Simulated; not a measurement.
Records of electronic-structure calculations. Some values are withheld and marked by numbers in brackets.

### LaLuN2 (built on the sites of a database entry of LaN): from the cell to its phonons

It takes space group P4mm (No. 99, tetragonal). Conventional cell: a = 4.271 Å, b = 4.271 Å, c = 3.544 Å, α = 90.00°, β = 90.00°, γ = 90.00°. Lu has 4 N at 2.23 Å nearest. La has 4 N at 2.41 Å nearest. Nearest to N lie 2 Lu at 2.23 Å and 2 La at 2.41 Å. Farther neighbours and most contacts between anions are not listed.

| Item | Value |
| --- | --- |
| method | DFT PBEsol, scalar-relativistic, plane waves, PAW |
| program | unnamed code |
| settings of one run | cutoff 420 eV, 8×8×8 k-mesh, 2×2×2 q-mesh, fixed occupations |
| cost | 5 runs, 7.3 min in all on 8 threads of Intel Xeon Platinum 8259CL at 2.50GHz (Skylake/Cascade Lake), shared host (the runs of this entry) |
| notes | The structure was built from a prototype and need not be the compound’s stable phase. The program’s warnings: phonon interpolation lacks quadrupole term and vibrations at or below zero. The program warns that the interpolation holds no quadrupole term, so branches close to Γ can be off in this crystal. Spin-orbit coupling is left out, which can matter for the heavy elements here. The starting cell was built on a prototype and not taken from a measurement, so the phase need not exist. With the field response the log warns that the k mesh is coarse for the force constants too, so the frequencies may not be converged. The q mesh stands for a supercell only 7.1 Å across, so branches between the solved wavevectors are rough. These are harmonic frequencies at zero temperature: anharmonic shifts, linewidths and thermal expansion are left out. |
| space group after relaxation (within 0.01 Å) | P4mm |
| volume per atom | 16.2 Å³ |
| gap on the k-mesh | 0.560 eV |
| highest optical mode at the zone centre (no LO-TO term) | [2] |
| top of the zone-centre spectrum with the field | [1] |
| lowest optical zone-centre mode | 146 cm⁻¹ |
| mean high-frequency dielectric constant | 12.0 |
| mean static dielectric constant | 30.0 |
| largest Born charge (third of the trace) | 3.89 e |
| lowest mode on the q mesh (acoustic modes at Γ apart) | -81.8 cm⁻¹ |
| highest frequency on the path or at a solved wavevector | 628 cm⁻¹ |
| imaginary modes on the 2×2×2 q mesh | yes |

Q: Give the missing entries.

[1] top of the zone-centre spectrum with the field (LaLuN2 (built on the sites of a database entry of LaN)): 550 cm⁻¹. With the macroscopic field of the longitudinal modes the top of the zone-centre spectrum lies at 550 cm⁻¹, against 495 cm⁻¹ without it.
[2] highest optical mode at the zone centre (no LO-TO term) (LaLuN2 (built on the sites of a database entry of LaN)): 495 cm⁻¹. Without the field, the optical modes at Γ span 146 to 495 cm⁻¹.

[Hosts, paths, dates, database ids (printed as entryN), source tags and the programs' standing remarks are cut or masked in the printed files.]
